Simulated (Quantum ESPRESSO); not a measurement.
# Pd(110), 5 layers against a metal electrode: a series in the charge of the slab, part 2 of 4

Aim: how the results for Pd(110), 5 layers against a metal electrode change with the charge of the slab.

Quantum ESPRESSO 7.5; plane-wave DFT, PBE, GBRV ultrasoft pseudopotentials.

So far. Step 2 (Variable-cell relaxation of the reference):  The last row is no step: it is a fresh SCF in the final cell with a new plane-wave basis, -1 meV from the row before.

## 3. Relaxation with pw.x of the reference

What the set-up leaves free in this member is relaxed.

System of this step: Pd(110), 5 layers. The cell holds 5 atoms: 5 Pd. Its edges and angles: a = 3.943 Å, b = 2.788 Å, c = 20.781 Å, α = 90.0°, β = 90.0°, γ = 90.0°. It derives from Pd. Vacuum lies along c.

ref.relax.in

```
&control
  prefix = 'ref.relax'
  outdir = './out'
  pseudo_dir = './pseudo'
  nstep = 40
  forc_conv_thr = 0.001
  calculation = 'relax'
/
&system
  ibrav = 0
  nat = 5
  ntyp = 1
  ecutwfc = 40
  ecutrho = 200
  occupations = 'smearing'
  smearing = 'mv'
  degauss = 0.02
/
&electrons
  conv_thr = 1e-08
  mixing_beta = 0.4
  electron_maxstep = 120
  mixing_mode = 'local-TF'
/
&ions
/
ATOMIC_SPECIES
  Pd  106.4200  pd_pbe_v1.4.uspp.F.UPF
CELL_PARAMETERS angstrom
  3.94299838600000 0.00000000000000 0.00000000000000
  0.00000000000000 2.78812089694821 0.00000000000000
  0.00000000000000 0.00000000000000 20.78060575019462
ATOMIC_POSITIONS crystal
  Pd  0.000000000000 0.000000000000 0.365830624455
  Pd  0.500000000000 0.500000000000 0.432915312228
  Pd  0.000000000000 0.000000000000 0.500000000000 0 0 0
  Pd  0.500000000000 0.500000000000 0.567084687772
  Pd  0.000000000000 0.000000000000 0.634169375545
K_POINTS automatic
  8 12 1 0 0 0
```

Launch:

```bash
> OMP_NUM_THREADS=1 mpirun -n 4 pw.x -nk 4 -in ref.relax.in > ref.relax.out
```

Log:

```text
[banner, memory and clock lines left out]
Program PWSCF v.7.5 starts

          URL

     Message from routine setup:
     using ibrav=0 with symmetry is DISCOURAGED, use correct ibrav instead

     G-vector sticks info

     bravais-lattice index     =            0
     lattice parameter (alat)  =       7.4512  a.u.
     unit-cell volume          =    1541.6756 (a.u.)^3
     number of atoms/cell      =            5
     number of atomic types    =            1
     number of electrons       =        80.00
     number of Kohn-Sham states=           48
     kinetic-energy cutoff     =      40.0000  Ry
     charge density cutoff     =     200.0000  Ry
     scf convergence threshold =      1.0E-08
     mixing beta               =       0.4000
     number of iterations used =            8  local-TF  mixing
     energy convergence thresh.=      1.0E-04
     force convergence thresh. =      1.0E-03
     Exchange-correlation=  SLA  PW   PBX  PBC
                           (   1   4   3   4   0   0   0)
     nstep                     =           40

     celldm(1)=   7.451187  celldm(2)=   0.000000  celldm(3)=   0.000000
     celldm(4)=   0.000000  celldm(5)=   0.000000  celldm(6)=   0.000000

     crystal axes: (cart. coord. in units of alat)
               a(1) = (   1.000000   0.000000   0.000000 )
               a(2) = (   0.000000   0.707107   0.000000 )
               a(3) = (   0.000000   0.000000   5.270255 )

     reciprocal axes: (cart. coord. in units 2 pi/alat)
               b(1) = (  1.000000  0.000000  0.000000 )
               b(2) = (  0.000000  1.414214  0.000000 )
               b(3) = (  0.000000  0.000000  0.189744 )

     PseudoPot. # 1 for Pd read from file:
     ./pseudo/pd_pbe_v1.4.uspp.F.UPF
     Pseudo is Ultrasoft + core correction, Zval = 16.0
     Generated by new atomic code, or converted to UPF format
     Using radial grid of  887 points,  6 beta functions with:
                l(1) =   0
                l(2) =   0
                l(3) =   1
                l(4) =   1
                l(5) =   2
                l(6) =   2
     Q(r) pseudized with  8 coefficients,  rinner =    1.130   1.130   1.130
                                                       1.130   1.130

     atomic species   valence    mass     pseudopotential
     Pd               16.00   106.42000     Pd( 1.00)

      8 Sym. Ops., with inversion, found

   Cartesian axes

     site n.     atom                  positions (alat units)
         1        Pd     tau(   1) = (   0.0000000   0.0000000   1.9280206  )
         2        Pd     tau(   2) = (   0.5000000   0.3535534   2.2815740  )
         3        Pd     tau(   3) = (   0.0000000   0.0000000   2.6351273  )
         4        Pd     tau(   4) = (   0.5000000   0.3535534   2.9886807  )
         5        Pd     tau(   5) = (   0.0000000   0.0000000   3.3422341  )

     number of k points=    35  Marzari-Vanderbilt smearing, width (Ry)=  0.0200
                       cart. coord. in units 2pi/alat
        k(    1) = (   0.0000000   0.0000000   0.0000000), wk =   0.0208333
        k(    2) = (   0.0000000   0.1178511   0.0000000), wk =   0.0416667
        k(    3) = (   0.0000000   0.2357023   0.0000000), wk =   0.0416667
        k(    4) = (   0.0000000   0.3535534   0.0000000), wk =   0.0416667
        k(    5) = (   0.0000000   0.4714045   0.0000000), wk =   0.0416667
        k(    6) = (   0.0000000   0.5892557   0.0000000), wk =   0.0416667
        k(    7) = (   0.0000000  -0.7071068   0.0000000), wk =   0.0208333
        k(    8) = (   0.1250000   0.0000000   0.0000000), wk =   0.0416667
        k(    9) = (   0.1250000   0.1178511   0.0000000), wk =   0.0833333
        k(   10) = (   0.1250000   0.2357023   0.0000000), wk =   0.0833333
        k(   11) = (   0.1250000   0.3535534   0.0000000), wk =   0.0833333
        k(   12) = (   0.1250000   0.4714045   0.0000000), wk =   0.0833333
        k(   13) = (   0.1250000   0.5892557   0.0000000), wk =   0.0833333
        k(   14) = (   0.1250000  -0.7071068   0.0000000), wk =   0.0416667
        k(   15) = (   0.2500000   0.0000000   0.0000000), wk =   0.0416667
        k(   16) = (   0.2500000   0.1178511   0.0000000), wk =   0.0833333
        k(   17) = (   0.2500000   0.2357023   0.0000000), wk =   0.0833333
        k(   18) = (   0.2500000   0.3535534   0.0000000), wk =   0.0833333
        k(   19) = (   0.2500000   0.4714045   0.0000000), wk =   0.0833333
        k(   20) = (   0.2500000   0.5892557   0.0000000), wk =   0.0833333
        k(   21) = (   0.2500000  -0.7071068   0.0000000), wk =   0.0416667
        k(   22) = (   0.3750000   0.0000000   0.0000000), wk =   0.0416667
        k(   23) = (   0.3750000   0.1178511   0.0000000), wk =   0.0833333
        k(   24) = (   0.3750000   0.2357023   0.0000000), wk =   0.0833333
        k(   25) = (   0.3750000   0.3535534   0.0000000), wk =   0.0833333
        k(   26) = (   0.3750000   0.4714045   0.0000000), wk =   0.0833333
        k(   27) = (   0.3750000   0.5892557   0.0000000), wk =   0.0833333
        k(   28) = (   0.3750000  -0.7071068   0.0000000), wk =   0.0416667
        k(   29) = (  -0.5000000   0.0000000   0.0000000), wk =   0.0208333
        k(   30) = (  -0.5000000   0.1178511   0.0000000), wk =   0.0416667
        k(   31) = (  -0.5000000   0.2357023   0.0000000), wk =   0.0416667
        k(   32) = (  -0.5000000   0.3535534   0.0000000), wk =   0.0416667
        k(   33) = (  -0.5000000   0.4714045   0.0000000), wk =   0.0416667
        k(   34) = (  -0.5000000   0.5892557   0.0000000), wk =   0.0416667
        k(   35) = (  -0.5000000  -0.7071068   0.0000000), wk =   0.0208333

     Dense  grid:    73671 G-vectors     FFT dimensions: (  36,  24, 180)

     Smooth grid:    52649 G-vectors     FFT dimensions: (  32,  24, 160)

     Initial potential from superposition of free atoms

     starting charge      77.5000, renormalised to      80.0000

     negative rho (up, down):  3.915E-01 0.000E+00
     Starting wfcs are   60 randomized atomic wfcs

     per-process dynamical memory:    92.6 Mb

     Self-consistent Calculation

     iteration #  1     ecut=    40.00 Ry     beta= 0.40
     Davidson diagonalization with overlap
     ethr =  1.00E-02,  avg # of iterations =  6.7

     negative rho (up, down):  4.047E-01 0.000E+00

     total energy              =    -992.88781812 Ry
     estimated scf accuracy    <      17.76997662 Ry

     iteration #  2     ecut=    40.00 Ry     beta= 0.40
     Davidson diagonalization with overlap
     ethr =  1.00E-02,  avg # of iterations =  1.3

     negative rho (up, down):  4.012E-01 0.000E+00

[...]
-47.1455 -47.0933 -47.0306 -46.9545 -46.9447 -46.9186 -46.8982 -46.7692
   -46.7275 -46.6195 -46.6107 -46.4633 -46.4631 -46.3573 -46.3471  -1.6952
    -1.6537  -1.4126  -1.2635  -1.0838  -0.8143  -0.4944  -0.3520  -0.2992
    -0.1713   0.3086   0.7062   0.7579   1.0424   1.2449   1.5858   1.6401
     1.7638   2.0311   2.1272   2.2429   2.4541   2.5570   2.6190   2.8253
     2.8616   2.9878   5.2066   7.3826   8.9762   9.3158  10.0112  10.0854

          k = 0.1250 0.5893 0.0000 (  6594 PWs)   bands (ev):

   -47.1489 -47.1246 -47.0317 -46.9686 -46.9657 -46.9176 -46.9108 -46.7740
   -46.7399 -46.6427 -46.6276 -46.4651 -46.4650 -46.3541 -46.3443  -1.8628
    -1.6264  -1.5580  -1.4096  -1.1604  -0.9767  -0.5221  -0.4061  -0.4006
    -0.0759   0.3450   0.7367   1.0049   1.1598   1.4327   1.7513   1.8411
     2.1791   2.2244   2.2649   2.4756   2.6147   2.7206   2.7899   2.8503
     3.7186   4.3400   6.1976   7.1621   7.7030   9.1261   9.5956  10.8037

          k = 0.1250-0.7071 0.0000 (  6600 PWs)   bands (ev):

   -47.1510 -47.1362 -47.0373 -46.9733 -46.9660 -46.9178 -46.9167 -46.7766
   -46.7457 -46.6500 -46.6322 -46.4658 -46.4658 -46.3529 -46.3432  -1.9263
    -1.7007  -1.5808  -1.4666  -1.1857  -1.0121  -0.5987  -0.4418  -0.3457
    -0.1634   0.5183   0.7104   0.9467   1.3001   1.6029   1.8299   1.8678
     2.1900   2.2298   2.3604   2.6260   2.6742   2.7593   2.8075   2.9097
     5.2057   5.3743   6.0577   6.1633   6.9266   8.9817   9.2608  11.8470

          k = 0.2500 0.0000 0.0000 (  6605 PWs)   bands (ev):

   -47.1643 -47.0702 -46.9431 -46.9244 -46.9169 -46.8145 -46.8119 -46.7643
   -46.7264 -46.4992 -46.4992 -46.4605 -46.4568 -46.3669 -46.3570  -2.7410
    -1.8961  -1.6871  -1.3526  -1.2218  -1.0593  -0.2312  -0.0303   0.1559
     0.2774   0.4236   0.4915   0.6625   0.8433   0.8858   1.0548   1.3870
     1.5292   1.6598   1.7873   1.8332   1.8461   2.3113   2.4982   2.5368
     2.7892   2.9044   3.4145   4.7778   5.4285   6.8316   7.4086   8.1585

          k = 0.2500 0.1179 0.0000 (  6614 PWs)   bands (ev):

   -47.1620 -47.0678 -46.9603 -46.9247 -46.9114 -46.8270 -46.8249 -46.7638
   -46.7248 -46.5109 -46.5108 -46.4599 -46.4566 -46.3661 -46.3561  -2.5951
    -1.7667  -1.5396  -1.2703  -1.0815  -0.9873  -0.2652  -0.0992   0.0926
     0.1314   0.4665   0.5907   0.6588   0.7061   0.9298   1.0005   1.2666
     1.2819   1.5481   1.7590   1.8384   2.0080   2.3704   2.4923   2.5470
     2.6748   2.7837   3.6768   5.1853   5.6813   7.0528   7.5825   8.3228

          k = 0.2500 0.2357 0.0000 (  6602 PWs)   bands (ev):

   -47.1557 -47.0627 -46.9962 -46.9264 -46.9086 -46.8597 -46.8566 -46.7633
   -46.7212 -46.5419 -46.5415 -46.4589 -46.4566 -46.3639 -46.3538  -2.2169
    -1.4740  -1.1502  -1.0927  -0.8516  -0.7783  -0.2844  -0.2619  -0.1888
     0.0293   0.4142   0.5867   0.6712   0.7016   0.8794   0.8990   1.1280
     1.1760   1.3678   1.6586   1.7621   2.1405   2.3820   2.3965   2.6470
     2.6713   2.7527   4.2923   6.0456   6.2929   7.6458   8.0599   8.8059

          k = 0.2500 0.3536 0.0000 (  6587 PWs)   bands (ev):

   -47.1480 -47.0691 -47.0301 -46.9337 -46.9211 -46.8985 -46.8849 -46.7631
   -46.7181 -46.5823 -46.5806 -46.4585 -46.4572 -46.3610 -46.3507  -1.8109
    -1.3434  -0.9916  -0.8732  -0.8394  -0.7276  -0.3213  -0.2703  -0.1397
    -0.0541   0.3185   0.4518   0.5853   0.7821   0.9515   1.1670   1.1693
     1.4177   1.4497   1.5469   1.9150   2.0597   2.3682   2.3801   2.6317
     2.7651   3.1330   5.0751   7.0089   7.0764   8.4825   8.7731   9.5601

          k = 0.2500 0.4714 0.0000 (  6582 PWs)   bands (ev):

   -47.1422 -47.1030 -47.0446 -46.9570 -46.9418 -46.9201 -46.8984 -46.7631
   -46.7186 -46.6197 -46.6142 -46.4591 -46.4585 -46.3580 -46.3478  -1.6209
    -1.4638  -1.1808  -1.1395  -0.9418  -0.7174  -0.4381  -0.2416  -0.0767
     0.1658   0.3383   0.4257   0.7036   0.8792   1.2364   1.3077   1.4319
     1.6175   1.9170   1.9352   2.2523   2.3546   2.3604   2.5038   2.6544
     2.7419   3.8254   5.9923   7.7514   7.9312   9.4378   9.6647  10.3395

          k = 0.2500 0.5893 0.0000 (  6568 PWs)   bands (ev):

   -47.1403 -47.1336 -47.0602 -46.9804 -46.9445 -46.9283 -46.9113 -46.7632
   -46.7229 -46.6444 -46.6330 -46.4600 -46.4597 -46.3558 -46.3456  -1.6025
    -1.5977  -1.4266  -1.3352  -1.0880  -0.8220  -0.4460  -0.4302  -0.1693
     0.1549   0.5983   0.6469   0.7991   0.9524   1.3661   1.5108   1.6422
     1.9912   2.0427   2.1906   2.2620   2.4698   2.7460   2.7867   2.7925
     3.6469   5.0302   6.8852   7.2531   8.2955   9.5427  10.1844  10.3778

          k = 0.2500-0.7071 0.0000 (  6574 PWs)   bands (ev):

   -47.1451 -47.1404 -47.0680 -46.9885 -46.9396 -46.9312 -46.9199 -46.7632
   -46.7257 -46.6528 -46.6383 -46.4605 -46.4602 -46.3550 -46.3448  -1.6563
    -1.5947  -1.5136  -1.4256  -1.1489  -0.8844  -0.5221  -0.3892  -0.2215
     0.0886   0.7086   0.7846   0.7888   0.9640   1.4744   1.6621   1.6721
     1.9947   2.1556   2.2083   2.2576   2.4938   2.8607   2.8923   2.9091
     5.1666   5.3958   6.6036   6.8190   8.0597   9.3912   9.8279  11.5673

          k = 0.3750 0.0000 0.0000 (  6593 PWs)   bands (ev):

   -47.1766 -47.0525 -46.9399 -46.9382 -46.9048 -46.8146 -46.8121 -46.7647
   -46.7368 -46.5016 -46.5015 -46.4609 -46.4571 -46.3632 -46.3546  -2.1631
    -1.9689  -1.6147  -1.3181  -1.1124  -0.8564  -0.2493  -0.0950   0.2303
     0.3014   0.4463   0.5366   0.5413   0.8132   0.9263   1.2301   1.4346
     1.5098   1.6908   1.7269   2.1297   2.3249   2.3298   2.5392   2.6507
     2.7964   2.8555   3.2626   3.8534   4.7926   5.9201   6.5825   8.5227

          k = 0.3750 0.1179 0.0000 (  6596 PWs)   bands (ev):

   -47.1734 -47.0514 -46.9661 -46.9233 -46.9065 -46.8289 -46.8261 -46.7621
   -46.7338 -46.5130 -46.5129 -46.4601 -46.4564 -46.3627 -46.3540  -2.0220
    -1.8388  -1.4629  -1.1902  -0.9526  -0.8190  -0.3047  -0.1277   0.2335
     0.2588   0.3999   0.4956   0.6239   0.7770   0.8311   1.0595   1.3745
     1.4735   1.5813   1.6299   1.9990   2.1299   2.3426   2.4935   2.6471
     2.7274   2.8003   3.6356   4.3396   5.1654   6.1616   6.8287   8.6502

          k = 0.3750 0.2357 0.0000 (  6586 PWs)   bands (ev):

   -47.1644 -47.0509 -47.0047 -46.9156 -46.9123 -46.8625 -46.8612 -46.7588
   -46.7265 -46.5434 -46.5431 -46.4581 -46.4550 -46.3615 -46.3525  -1.6919
    -1.5049  -1.1103  -0.8679  -0.7321  -0.5429  -0.3795  -0.2635   0.1105
     0.1183   0.3917   0.4027   0.5955   0.8243   0.8263   0.9113   1.0294
     1.2986   1.4054   1.6092   1.6450   1.9163   2.2805   2.4325   2.5005
     2.6766   3.3807   4.3200   5.1847   5.8824   6.8514   7.4948   9.0302

          k = 0.3750 0.3536 0.0000 (  6572 PWs)   bands (ev):

   -47.1519 -47.0684 -47.0390 -46.9271 -46.9177 -46.9050 -46.8907 -46.7571
   -46.7174 -46.5830 -46.5822 -46.4563 -46.4540 -46.3601 -46.3505  -1.5079
    -1.1751  -0.9105  -0.8350  -0.5025  -0.3857  -0.2757  -0.2137  -0.0064
     0.0041   0.1924   0.5404   0.6164   0.6252   0.9126   1.0372   1.1015
     1.2405   1.2752   1.6086   1.7559   1.7924   2.3205   2.3362   2.6275
     2.6978   4.0237   5.0721   6.0853   6.6462   7.8653   8.4488   9.6596

          k = 0.3750 0.4714 0.0000 (  6569 PWs)   bands (ev):

   -47.1393 -47.1096 -47.0597 -46.9640 -46.9272 -46.9264 -46.9026 -46.7563
   -46.7095 -46.6199 -46.6179 -46.4552 -46.4539 -46.3587 -46.3485  -1.5921
    -1.1982  -1.1523  -0.8101  -0.7231  -0.3421  -0.3017  -0.1668  -0.0642
     0.2253   0.3915   0.3957   0.4918   0.5731   0.9626   1.2934   1.4416
     1.6546   1.7058   1.7973   2.0211   2.1549   2.3245   2.4407   2.6222
     3.0110   4.8131   5.7829   7.0501   7.4584   9.0431   9.5749  10.5371

          k = 0.3750 0.5893 0.0000 (  6566 PWs)   bands (ev):

   -47.1424 -47.1304 -47.0804 -46.9950 -46.9388 -46.9275 -46.9111 -46.7557
   -46.7054 -46.6448 -46.6403 -46.4549 -46.4544 -46.3577 -46.3471  -1.7054
    -1.4330  -1.2564  -1.0933  -0.7800  -0.4861  -0.4027  -0.1401  -0.0472
     0.1639   0.3189   0.3887   0.7071   0.7841   1.0251   1.3728   1.6437
     1.8304   1.9349   2.1598   2.2334   2.6308   2.6647   2.6855   2.7864
     3.8422
[key lines of the parts left out:]
total energy              =    -993.34981979 Ry
the Fermi energy is     2.7777 ev
convergence has been achieved in  11 iterations
```

Run time: 9.8 min. Hardware: 4 MPI ranks of Arm Neoverse V1, shared host; peak memory 0.73 GiB; 39 min of CPU time.

Step by step:

| step | energy less that of the first step (eV) | largest force (eV/Å) |
| --- | --- | --- |
| 1 | 0.0000 | 0.5081 |
| 2 | -0.0189 | 0.4483 |
| 3 | -0.0351 | 0.3801 |
| 4 | -0.0522 | 0.2796 |
| 5 | -0.0649 | 0.1280 |
| 6 | -0.0666 | 0.0836 |
| 7 | -0.0671 | 0.0851 |
| 8 | -0.0678 | 0.0741 |
| 9 | -0.0686 | 0.0422 |
| 10 | -0.0689 | 0.0056 |

The atoms that moved most (Å):

| atom | dx | dy | dz | length |
| --- | --- | --- | --- | --- |
| Pd1 | 0.000 | 0.000 | 0.095 | 0.095 |
| Pd5 | 0.000 | 0.000 | -0.095 | 0.095 |
| Pd2 | 0.000 | 0.000 | -0.041 | 0.041 |
| Pd4 | 0.000 | 0.000 | 0.041 | 0.041 |

Final coordinates:

```xyz
5
Lattice="3.9430 0.0000 0.0000 0.0000 2.7881 0.0000 0.0000 0.0000 20.7806" Properties=species:S:1:pos:R:3
Pd    0.0000    0.0000    7.6972
Pd    1.9715    1.3941    8.9555
Pd    0.0000    0.0000   10.3903
Pd    1.9715    1.3941   11.8251
Pd    0.0000    0.0000   13.0834
```

The relaxation lowers the energy by 14 meV an atom. On the free atoms the largest force ends at 0.006 eV/Å.

Numbers from this step:

```
free energy  : -13515.2146 eV
Fermi energy : 2.795 eV
```

[end of part 2 of 4]

[Logs are printed without paths, hosts, clocks, repeated set-up lines and the standing remarks that a program may print on its own settings, such as how far it seeks lower states.]

[Hosts, paths, dates, database ids (printed as entryN), source tags and the programs' standing remarks are cut or masked in the printed files.]

[Maps of the electrostatic potential energy from the unnamed code leave out the sawtooth potential of an applied field or a dipole correction, so their vacuum need not be flat; planar profiles and work functions include it.]
